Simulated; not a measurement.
# Molecular dynamics of TiO2(110) slab (48 atoms)

Wanted: a short trajectory of TiO2(110) slab (48 atoms) with its pair distributions.

Calculated with an electronic-structure code; Kohn-Sham DFT, LDA, PAW (set soft_2), plane waves.

### 1. The structure

The cell holds 48 atoms: 16 Ti and 32 O. Cell: a = 5.918 Å, b = 6.497 Å, c = 24.279 Å, α = 90.0°, β = 90.0°, γ = 90.0°. It derives from TiO2 (rutile). Rutile TiO2 (cell 4.594, 4.594, 2.959, 90, 90, 90), (110) slab of 4 repeat layers, 2 x 1 surface cells, 12 Å of vacuum; every coordinate displaced by a Gaussian of 0.02 Å. Vacuum lies along c.

Limits known from the start: The cell is under 6 Å thick along one periodic direction, so every atom has periodic images of itself close by, which move with it and show among its neighbours and in g(r).

### 2. Single point at the start

A single point comes first, to see the forces before anything moves.

input.yaml

```yaml
crystal:
  lattice:
    - [5.918, 0.0, 0.0]
    - [0.0, 6.4969, 0.0]
    - [0.0, 0.0, 24.27914]
  atoms:
    - { symbol: Ti, position: [0.00201, 0.00252, 0.29926] }
    - { symbol: Ti, position: [0.25361, 0.49598, 0.2999] }
    - { symbol: O, position: [0.00374, 0.50334, 0.24746] }
    - { symbol: O, position: [0.0054, 0.5005, 0.35066] }
    - { symbol: O, position: [0.25163, 0.80585, 0.30007] }
    - { symbol: O, position: [0.24792, 0.19926, 0.29949] }
    - { symbol: Ti, position: [0.99826, 0.49973, 0.43224] }
    - { symbol: Ti, position: [0.24529, 0.00043, 0.43373] }
    - { symbol: O, position: [0.99943, 0.99926, 0.38094] }
    - { symbol: O, position: [0.00171, 0.99995, 0.48491] }
    - { symbol: O, position: [0.25014, 0.30333, 0.43375] }
    - { symbol: O, position: [0.25248, 0.69759, 0.43282] }
    - { symbol: Ti, position: [0.00491, 0.99299, 0.56519] }
    - { symbol: Ti, position: [0.2522, 0.50293, 0.56813] }
    - { symbol: O, position: [0.99791, 0.50334, 0.51588] }
    - { symbol: O, position: [0.99957, 0.49447, 0.61964] }
    - { symbol: O, position: [0.24647, 0.80868, 0.56475] }
    - { symbol: O, position: [0.24768, 0.19601, 0.56705] }
    - { symbol: Ti, position: [0.99906, 0.50472, 0.70004] }
    - { symbol: Ti, position: [0.24984, 0.99987, 0.69974] }
    - { symbol: O, position: [0.99607, 0.00501, 0.64954] }
    - { symbol: O, position: [0.99495, 0.99955, 0.75143] }
    - { symbol: O, position: [0.25137, 0.30363, 0.70143] }
    - { symbol: O, position: [0.25749, 0.70075, 0.70013] }
    - { symbol: Ti, position: [0.50374, 0.00066, 0.30028] }
    - { symbol: Ti, position: [0.75715, 0.49483, 0.29995] }
    - { symbol: O, position: [0.5004, 0.50619, 0.24791] }
    - { symbol: O, position: [0.49003, 0.50643, 0.35139] }
    - { symbol: O, position: [0.74914, 0.80553, 0.30044] }
    - { symbol: O, position: [0.75866, 0.19347, 0.29989] }
    - { symbol: Ti, position: [0.50548, 0.50191, 0.43177] }
    - { symbol: Ti, position: [0.75239, 0.99878, 0.43246] }
    - { symbol: O, position: [0.50287, 0.99516, 0.38038] }
    - { symbol: O, position: [0.50531, 0.99878, 0.48444] }
    - { symbol: O, position: [0.7521, 0.30428, 0.43254] }
    - { symbol: O, position: [0.74892, 0.69385, 0.43271] }
    - { symbol: Ti, position: [0.50129, 0.99588, 0.56793] }
    - { symbol: Ti, position: [0.74682, 0.50064, 0.56801] }
    - { symbol: O, position: [0.50228, 0.49687, 0.51627] }
    - { symbol: O, position: [0.49494, 0.50131, 0.62074] }
    - { symbol: O, position: [0.749, 0.80425, 0.56732] }
    - { symbol: O, position: [0.74674, 0.19316, 0.56563] }
    - { symbol: Ti, position: [0.5034, 0.5013, 0.70062] }
    - { symbol: Ti, position: [0.7488, 0.99481, 0.70139] }
    - { symbol: O, position: [0.50655, 0.99994, 0.64713] }
    - { symbol: O, position: [0.49453, 0.00078, 0.75277] }
    - { symbol: O, position: [0.74845, 0.30727, 0.70021] }
    - { symbol: O, position: [0.75215, 0.69645, 0.70153] }
kpoints:
  mp_grid: { grid: [2, 1, 1] }
hamiltonian:
  xc: lda
scf:
  occupations: { method: fixed }
output:
  forces: true
```

Started as:

```sh
dft run input.yaml --threads 4 --pin off --max-ram 8192MiB --backend cpu --events-out ev --progress --plain --runs-dir out
```

What it wrote:

```text
Engine: dft, aarch64-unknown-linux-gnu
Pseudopotentials: kind: paw
Pseudopotential: Ti, paw, valence charge 12, recommended cutoff 420 eV (normal), Ti.paw
Pseudopotential: O, paw, valence charge 6, recommended cutoff 420 eV (normal), O.paw
[... 3 lines on functional and potentials left out ...]
Crystal: 48 atoms, lattice volume = 933.500 Å³
Basis set: ecut = 420 eV, 18227 PW (Γ)
Bands: 240, of which v1, the nominal top of the filled ones, is band 192 counted from 1 (191 counted from 0)
Symmetry: 1 space group operations
Space group: P1 (ITA 1), of the structure as read, at distance tolerance 9.8e-5 Å
k-points: 2
[... 7 lines on functional and potentials left out ...]
Initial density: superposition of atomic densities (neutral atoms: chi_scale 0, normalization atom), corrected by the library's trained network
Initial wavefunctions: pseudopotential atomic-orbital guess
Functional: x = slater, c = lda
SCF iter   1: F=—  HF=-57031.700013 eV  |F-HF|=—  |Δ(HF+E_count)|=         —  Δρ=1.51e-2  dr2=2.48e0  ethr=1.77e-3  ⟨swp⟩=4.5  Hψ=1633  notcnv=0  defer=88
preconditioner: auto → Resta (q_TF=auto, 2.353 Å⁻¹)  ε∞=5.7  [insulator: Δε(μ)=1.146 eV  Ē_g=8.939 eV  n_scr=222 (ndim 8)  ℏωp=19.4 eV  f_vac=0.446  ε∞_Penn≈5.7  vacuum switching on, ρ_ref=5.8e-3 e/Å³]
SCF iter   2: F=—  HF=-57031.394718 eV  |F-HF|=—  |Δ(HF+E_count)|=   3.05e-1  Δρ=1.00e-2  dr2=8.41e-1  ethr=6.47e-4  ⟨swp⟩=2.0  Hψ=790  notcnv=0  defer=87
SCF iter   3: F=—  HF=-57031.260783 eV  |F-HF|=—  |Δ(HF+E_count)|=   1.34e-1  Δρ=3.54e-3  dr2=9.15e-2  ethr=2.19e-4  ⟨swp⟩=2.0  Hψ=614  notcnv=0  defer=84
SCF iter   4: F=—  HF=-57031.246062 eV  |F-HF|=—  |Δ(HF+E_count)|=   1.47e-2  Δρ=1.79e-3  dr2=3.37e-2  ethr=2.38e-5  ⟨swp⟩=2.0  Hψ=664  notcnv=0  defer=92
SCF iter   5: F=—  HF=-57031.242240 eV  |F-HF|=—  |Δ(HF+E_count)|=   3.82e-3  Δρ=7.57e-4  dr2=4.99e-3  ethr=8.78e-6  ⟨swp⟩=2.5  Hψ=618  notcnv=0  defer=92
SCF iter   6: F=—  HF=-57031.241701 eV  |F-HF|=—  |Δ(HF+E_count)|=   5.39e-4  Δρ=2.69e-4  dr2=4.99e-4  ethr=1.30e-6  ⟨swp⟩=2.5  Hψ=680  notcnv=0  defer=92
SCF iter   7: F=—  HF=-57031.241683 eV  |F-HF|=—  |Δ(HF+E_count)|=   1.75e-5  Δρ=1.25e-4  dr2=1.60e-4  ethr=1.30e-7  ⟨swp⟩=2.0  Hψ=700  notcnv=0  defer=91
SCF iter   8: F=—  HF=-57031.241709 eV  |F-HF|=—  |Δ(HF+E_count)|=   2.59e-5  Δρ=4.97e-5  dr2=1.99e-5  ethr=4.16e-8  ⟨swp⟩=2.0  Hψ=628  notcnv=0  defer=76
SCF iter   9: F=—  HF=-57031.241917 eV  |F-HF|=—  |Δ(HF+E_count)|=   2.08e-4  Δρ=3.47e-5  dr2=1.25e-5  ethr=5.19e-9  ⟨swp⟩=2.5  Hψ=714  notcnv=0  defer=75
SCF iter  10: F=—  HF=-57031.241917 eV  |F-HF|=—  |Δ(HF+E_count)|=   9.50e-8  Δρ=1.41e-5  dr2=2.17e-6  ethr=3.24e-9  ⟨swp⟩=2.0  Hψ=607  notcnv=0  defer=75
SCF iter  11: F=—  HF=-57031.241917 eV  |F-HF|=—  |Δ(HF+E_count)|=   2.97e-7  Δρ=6.91e-6  dr2=5.59e-7  ethr=5.64e-10  ⟨swp⟩=3.0  Hψ=639  notcnv=0  defer=75
SCF iter  12: F=—  HF=-57031.241917 eV  |F-HF|=—  |Δ(HF+E_count)|=   6.07e-8  Δρ=3.31e-6  dr2=1.49e-7  ethr=1.46e-10  ⟨swp⟩=2.5  Hψ=669  notcnv=0  defer=75
SCF iter  13: F=—  HF=-57031.241917 eV  |F-HF|=—  |Δ(HF+E_count)|=   5.07e-8  Δρ=2.95e-6  dr2=1.04e-7  ethr=2.60e-11  ⟨swp⟩=5.0  Hψ=1514  notcnv=0
SCF iter  14: F=-57031.241917 eV  HF=-57031.241917 eV  |F-HF|=9.01e-9  |Δ(HF+E_count)|=   3.04e-9  Δρ=1.39e-6  dr2=2.39e-8  ethr=2.60e-11  ⟨swp⟩=4.5  Hψ=1441  notcnv=0
SCF 1 converged in 14 iterations: F = -57031.241917 eV  dr2 = 2.39e-8
  greatest PAW one-centre occupation: 0.999 electrons in one spin orbital (limit 2), on the Ti atom at site 36 (counted from 0), in its partial waves of l = 0
SCF converged after 14 iterations
Free energy (F): -57031.241917 eV
Harris-Foulkes:  -57031.241917 eV  (|F-HF|=9.01e-9)
Internal energy: -57031.241917 eV  (E = F + TS)
E sigma→0 (E₀):  -57031.241917 eV
Fermi energy:    1.497733 eV
--- Per-component energies (eV) ---
  E_band       = -6053.771521
  E_kinetic    = 9907.875568
  E_local      = -338051.698956  (includes V_loc(G=0)·N_el)
  E_nonlocal   = 1700.720090
  E_hartree    = 164586.790677
  E_xc         = -3870.136363
  E_vxc        = -4934.265918  (∫ρ·V_xc dr)
  E_paw        = -20644.984669  (= ΣΔE_a)
  E_vpaw       = -3850.045885  (= ΣTr[D̂ρ^β])
  E_aug_tail   = 0.081965  (compensation charges beyond the density's cutoff)
  E_ewald      = 129331.793076
  E_core_change = 8.316693  (= ΣΔE_core)
  E_smearing   = -0.000000  (= −TS)
  E_closure    = 0.000000  (closes the sum)
  Σ components = -57031.241917   (vs F -57031.241917, Δ=0.00e0)
--- Forces (eV/Å), atoms counted from 1 ---
  atom   1  Ti     0.54151642    -0.64577435     3.05444925
  atom   2  Ti     0.34544642     0.62200480    -4.19549734
  atom   3  O     -0.70994976    -0.08974142     2.54008167
  atom   4  O     -0.52257665     0.04709401     2.42850679
  atom   5  O     -0.00621719     1.98858552    -0.82278900
  atom   6  O     -0.06962730    -2.09358411    -0.66975965
  atom   7  Ti     0.76208828    -0.07721541    -0.31783557
  atom   8  Ti     0.79196160     0.01525792     0.71864765
  atom   9  O      0.16090231     0.03750360    -1.39544114
  atom  10  O     -0.14966277    -0.08989544    -0.64115430
  atom  11  O      0.01494735    -0.20179812    -0.06160288
  atom  12  O     -0.05500869     0.06570303     0.11517154
  atom  13  Ti    -0.42876656     0.98111504     1.60638582
  atom  14  Ti    -0.18218155    -0.83938289    -1.18459113
[...]
atom  47  O      0.18706597     1.67015512     0.79654950
  atom  48  O      0.03014263    -1.75305007     0.61471337
  max |Σ_I F_I| component: 3.30e-4 eV/Å
```

Run time: 11 s. Hardware: 4 threads of Arm Neoverse V2, shared host; peak memory 2.1 GiB.

Reading the cycles: dr2 is the Hartree energy of the density residual (eV), the measure of convergence; HF is the Harris–Foulkes estimate of the energy, which meets the free energy F at convergence.

Numbers from this run:

| Item | Value |
| --- | --- |
| free energy | -57031.2419 eV |
| free energy per atom | -1188.1509 eV/atom |
| SCF cycles | 14 |
| r.m.s. force component | 1.193 eV/Å |
| longest force | 4.255 eV/Å |
| Fermi energy | 1.498 eV |

The r.m.s. force component of 1.2 eV/Å sets the starting point.

Neighbours are counted within 2.64 Å (O-Ti).

Length of the force by element and coordination:

```
element  coordination  atoms  mean length of the force (eV/Å)  spread  least  most
      O           all     32                             1.44   0.834  0.144  2.64
      O             2      4                             2.48   0.238   2.07  2.64
      O             3     28                             1.29   0.782  0.144  2.50
     Ti           all     16                             2.42    1.18  0.829  4.26
     Ti             5      4                             3.15   0.168   2.90  3.38
     Ti             6     12                             2.18    1.28  0.829  4.26
```

### 3. Dynamics started at 300 K

A Nosé–Hoover thermostat steers the temperature while disturbing the dynamics little. The time step is 1.0 fs.

input.yaml, as its differences from that of step 2:

```diff
@@ -15 +15,8 @@
   forces: true
+md:
+  timestep: 1.0
+  n_steps: 128
+  ensemble: nvt_nose_hoover
+  temperature: 300
+  initial_velocities: maxwell_boltzmann
+  seed: 8826
```

What it wrote:

```text
Warning: md: disabling space-group detection — thermal motion breaks the input geometry's symmetry, so no spatial operation reduces the k-mesh or symmetrises the density; time reversal is kept, so that k and −k are solved as one point where they differ and the mesh holds both, and exact exchange and, on two spinor components, a DFT+U term hold to it where the run has them: [...]
[...]
Crystal: 48 atoms, lattice volume = 933.500 Å³
Basis set: ecut = 420 eV, 18227 PW (Γ)
Bands: 240, of which v1, the nominal top of the filled ones, is band 192 counted from 1 (191 counted from 0)
Symmetry: 1 space group operations
k-points: 2
[...]
SCF iter   1: F=—  HF=-57031.700014 eV  |F-HF|=—  |Δ(HF+E_count)|=         —  Δρ=1.51e-2  dr2=2.48e0  ethr=1.77e-3  ⟨swp⟩=4.5  Hψ=1633  notcnv=0  defer=88
[...]
SCF iter  14: F=-57031.241917 eV  HF=-57031.241917 eV  |F-HF|=8.52e-9  |Δ(HF+E_count)|=   3.16e-9  Δρ=1.39e-6  dr2=2.39e-8  ethr=1.25e-11  ⟨swp⟩=3.0  Hψ=1668  notcnv=0
SCF 1 converged in 14 iterations: F = -57031.241917 eV  dr2 = 2.39e-8
[...]
md step     0: t =     0.00 fs  T =   300.0 K  F+E_penalty+E_count = -57031.24191743 eV  E_kin = 1.822566 eV  conserved = -57029.41935145 eV  (14 SCF iters)
[...]
md step     1: t =     1.00 fs  T =   315.2 K  F+E_penalty+E_count = -57031.33473111 eV  E_kin = 1.915090 eV  conserved = -57029.41963849 eV  (10 SCF iters)
[...]
md step     2: t =     2.00 fs  T =   339.6 K  F+E_penalty+E_count = -57031.48352219 eV  E_kin = 2.063418 eV  conserved = -57029.42007696 eV  (10 SCF iters)
md step     3: t =     3.00 fs  T =   372.1 K  F+E_penalty+E_count = -57031.68126560 eV  E_kin = 2.260503 eV  conserved = -57029.42065000 eV  (11 SCF iters)
md step     4: t =     4.00 fs  T =   411.0 K  F+E_penalty+E_count = -57031.91881529 eV  E_kin = 2.497156 eV  conserved = -57029.42133522 eV  (11 SCF iters)
md step     5: t =     5.00 fs  T =   454.7 K  F+E_penalty+E_count = -57032.18528859 eV  E_kin = 2.762429 eV  conserved = -57029.42210568 eV  (5 SCF iters)
md step     6: t =     6.00 fs  T =   501.1 K  F+E_penalty+E_count = -57032.46855680 eV  E_kin = 3.044101 eV  conserved = -57029.42292640 eV  (4 SCF iters)
md step     7: t =     7.00 fs  T =   548.0 K  F+E_penalty+E_count = -57032.75583494 eV  E_kin = 3.329270 eV  conserved = -57029.42375444 eV  (3 SCF iters)
md step     8: t =     8.00 fs  T =   593.4 K  F+E_penalty+E_count = -57033.03435166 eV  E_kin = 3.605028 eV  conserved = -57029.42454538 eV  (4 SCF iters)
md step     9: t =     9.00 fs  T =   635.2 K  F+E_penalty+E_count = -57033.29206296 eV  E_kin = 3.859178 eV  conserved = -57029.42525805 eV  (4 SCF iters)
md step    10: t =    10.00 fs  T =   671.7 K  F+E_penalty+E_count = -57033.51835819 eV  E_kin = 4.080964 eV  conserved = -57029.42584881 eV  (11 SCF iters)
md step    11: t =    11.00 fs  T =   701.5 K  F+E_penalty+E_count = -57033.70470600 eV  E_kin = 4.261727 eV  conserved = -57029.42628123 eV  (5 SCF iters)
md step    12: t =    12.00 fs  T =   723.5 K  F+E_penalty+E_count = -57033.84518557 eV  E_kin = 4.395445 eV  conserved = -57029.42653670 eV  (4 SCF iters)
md step    13: t =    13.00 fs  T =   737.3 K  F+E_penalty+E_count = -57033.93686565 eV  E_kin = 4.479133 eV  conserved = -57029.42660374 eV  (4 SCF iters)
md step    14: t =    14.00 fs  T =   742.9 K  F+E_penalty+E_count = -57033.97998216 eV  E_kin = 4.513027 eV  conserved = -57029.42648210 eV  (4 SCF iters)
md step    15: t =    15.00 fs  T =   740.8 K  F+E_penalty+E_count = -57033.97788476 eV  E_kin = 4.500523 eV  conserved = -57029.42618692 eV  (4 SCF iters)
md step    16: t =    16.00 fs  T =   732.1 K  F+E_penalty+E_count = -57033.93676694 eV  E_kin = 4.447900 eV  conserved = -57029.42574710 eV  (4 SCF iters)
md step    17: t =    17.00 fs  T =   718.3 K  F+E_penalty+E_count = -57033.86516093 eV  E_kin = 4.363800 eV  conserved = -57029.42520357 eV  (3 SCF iters)
md step    18: t =    18.00 fs  T =   701.0 K  F+E_penalty+E_count = -57033.77322416 eV  E_kin = 4.258492 eV  conserved = -57029.42461159 eV  (4 SCF iters)
md step    19: t =    19.00 fs  T =   681.9 K  F+E_penalty+E_count = -57033.67186342 eV  E_kin = 4.142976 eV  conserved = -57029.42403564 eV  (3 SCF iters)
md step    20: t =    20.00 fs  T =   663.0 K  F+E_penalty+E_count = -57033.57174967 eV  E_kin = 4.028000 eV  conserved = -57029.42353287 eV  (10 SCF iters)
md step    21: t =    21.00 fs  T =   645.7 K  F+E_penalty+E_count = -57033.48233072 eV  E_kin = 3.923054 eV  conserved = -57029.42315407 eV  (5 SCF iters)
md step    22: t =    22.00 fs  T =   631.3 K  F+E_penalty+E_count = -57033.41097249 eV  E_kin = 3.835507 eV  conserved = -57029.42294195 eV  (5 SCF iters)
md step    23: t =    23.00 fs  T =   620.6 K  F+E_penalty+E_count = -57033.36233311 eV  E_kin = 3.769997 eV  conserved = -57029.42291856 eV  (4 SCF iters)
[...]
md step   121: t =   121.00 fs  T =   420.7 K  F+E_penalty+E_count = -57034.23827472 eV  E_kin = 2.556037 eV  conserved = -57029.42602721 eV  (5 SCF iters)
md step   122: t =   122.00 fs  T =   425.9 K  F+E_penalty+E_count = -57034.28534956 eV  E_kin = 2.587226 eV  conserved = -57029.42611012 eV  (4 SCF iters)
md step   123: t =   123.00 fs  T =   432.5 K  F+E_penalty+E_count = -57034.34194528 eV  E_kin = 2.627787 eV  conserved = -57029.42621087 eV  (4 SCF iters)
md step   124: t =   124.00 fs  T =   440.5 K  F+E_penalty+E_count = -57034.40638605 eV  E_kin = 2.675960 eV  conserved = -57029.42634956 eV  (5 SCF iters)
md step   125: t =   125.00 fs  T =   449.3 K  F+E_penalty+E_count = -57034.47640554 eV  E_kin = 2.729406 eV  conserved = -57029.42654116 eV  (4 SCF iters)
md step   126: t =   126.00 fs  T =   458.4 K  F+E_penalty+E_count = -57034.54896597 eV  E_kin = 2.785047 eV  conserved = -57029.42678731 eV  (3 SCF iters)
md step   127: t =   127.00 fs  T =   467.3 K  F+E_penalty+E_count = -57034.62018538 eV  E_kin = 2.838979 eV  conserved = -57029.42708621 eV  (4 SCF iters)
[...]
md step   128: t =   128.00 fs  T =   475.1 K  F+E_penalty+E_count = -57034.68540412 eV  E_kin = 2.886559 eV  conserved = -57029.42742800 eV  (10 SCF iters)
SCF converged after 10 iterations
Free energy (F): -57034.685404 eV
[...]
Internal energy: -57034.685404 eV  (E = F + TS)
E sigma→0 (E₀):  -57034.685404 eV
Fermi energy:    1.517464 eV
[...]
--- Forces (eV/Å), atoms counted from 1 ---
  atom   1  Ti    -0.74461775     0.07969936    -1.01053614
  atom   2  Ti    -0.00747050     0.34426251     2.01967191
  atom   3  O     -1.01470779    -0.08417152    -1.35208645
  atom   4  O      0.12062817    -0.54385577     1.53888527
  atom   5  O      0.34317910     1.20407122     0.35092584
  atom   6  O      0.23097403    -0.15843999    -1.04169411
  atom   7  Ti     1.53700115     0.21759185    -1.29393430
  atom   8  Ti     0.81659686    -0.02783530    -0.73084264
  atom   9  O      0.80153468    -0.14871976     1.38967313
  atom  10  O     -0.46458106     0.12329355    -0.11539786
  atom  11  O     -0.64504512    -0.46932294     0.33974737
  atom  12  O     -0.74631300     0.67219117     0.92054693
  atom  13  Ti    -0.92573523    -1.28378803     0.24068674
  atom  14  Ti     0.38463214     0.66177612    -1.40827492
[...]
atom  47  O      0.40623723     0.18184765    -0.13989057
  atom  48  O     -0.13166382    -0.76459640    -0.40760505
  max |Σ_I F_I| component: 8.64e-4 eV/Å
--- MD trajectory: 128 steps, t = 0.0 → 128.0 fs ---
  final state: T = 475.1 K   F+E_penalty+E_count = -57034.68540412 eV   E_kin = 2.886559 eV
  conserved energy: peak-to-peak 8.390e-3 eV (1.748e-4 eV/atom) over 128.0 fs
```

Elapsed: 13 min, on 4 threads; peak memory 2.3 GiB; 53 min of CPU time.

The program notes that it switched symmetry off.

The trajectory, sampled:

```csv
time (fs),T (K),potential (meV/atom),conserved (meV/atom)
0.0,300,0.0,0.00
9.0,635,-42.7,-0.12
17.0,718,-54.7,-0.12
26.0,610,-44.0,-0.09
34.0,608,-47.4,-0.13
43.0,559,-45.5,-0.10
51.0,637,-59.6,-0.15
60.0,589,-58.1,-0.11
68.0,608,-63.9,-0.14
77.0,606,-67.6,-0.14
85.0,568,-66.1,-0.12
94.0,588,-72.5,-0.15
102.0,574,-74.3,-0.15
111.0,494,-68.2,-0.15
119.0,416,-61.2,-0.14
128.0,475,-71.7,-0.17
```

Mean square displacement from the first frame to the last: Ti 0.17 Å², O 0.044 Å².

The mean square displacement by time lag:

| time lag (fs) | O (Å²) | Ti (Å²) |
| --- | --- | --- |
| 1.0 | 8.7e-5 | 3.0e-5 |
| 3.0 | 7.8e-4 | 2.7e-4 |
| 6.0 | 0.00308 | 0.00107 |
| 8.0 | 0.00536 | 0.00190 |
| 14.0 | 0.0148 | 0.00558 |
| 16.0 | 0.0185 | 0.00714 |
| 19.0 | 0.0240 | 0.00970 |
| 22.0 | 0.0292 | 0.0125 |
| 24.0 | 0.0325 | 0.0144 |
| 27.0 | 0.0368 | 0.0173 |
| 29.0 | 0.0394 | 0.0192 |
| 35.0 | 0.0451 | 0.0251 |
| 37.0 | 0.0465 | 0.0271 |
| 40.0 | 0.0484 | 0.0300 |
| 43.0 | 0.0500 | 0.0330 |
| 45.0 | 0.0510 | 0.0351 |
| 48.0 | 0.0526 | 0.0382 |
| 50.0 | 0.0536 | 0.0404 |
| 56.0 | 0.0571 | 0.0475 |
| 58.0 | 0.0584 | 0.0500 |
| 61.0 | 0.0602 | 0.0540 |
| 64.0 | 0.0620 | 0.0581 |

Over the second half of 128 fs the temperature averages 545 K, falling from about 608 to 438 K (means over the first and last quarter of that half). The conserved energy stays within 0.17 meV/atom, peak to peak. From first frame to last Ti has the largest mean square displacement, 0.17 Å² at the end; the farthest move is 0.51 Å. The mean temperature of 545 K lies well off the 300 K of the input, so the thermostat hasn't yet brought the run to equilibrium. The run spans 0.13 ps, too short for its means to be equilibrium values.

[end of part 1 of 2]

[Logs are printed without paths, hosts, clocks, repeated set-up lines and the standing remarks that a program may print on its own settings, such as how far it seeks lower states.]

[Hosts, paths, dates, database ids (printed as entryN), source tags and the programs' standing remarks are cut or masked in the printed files.]
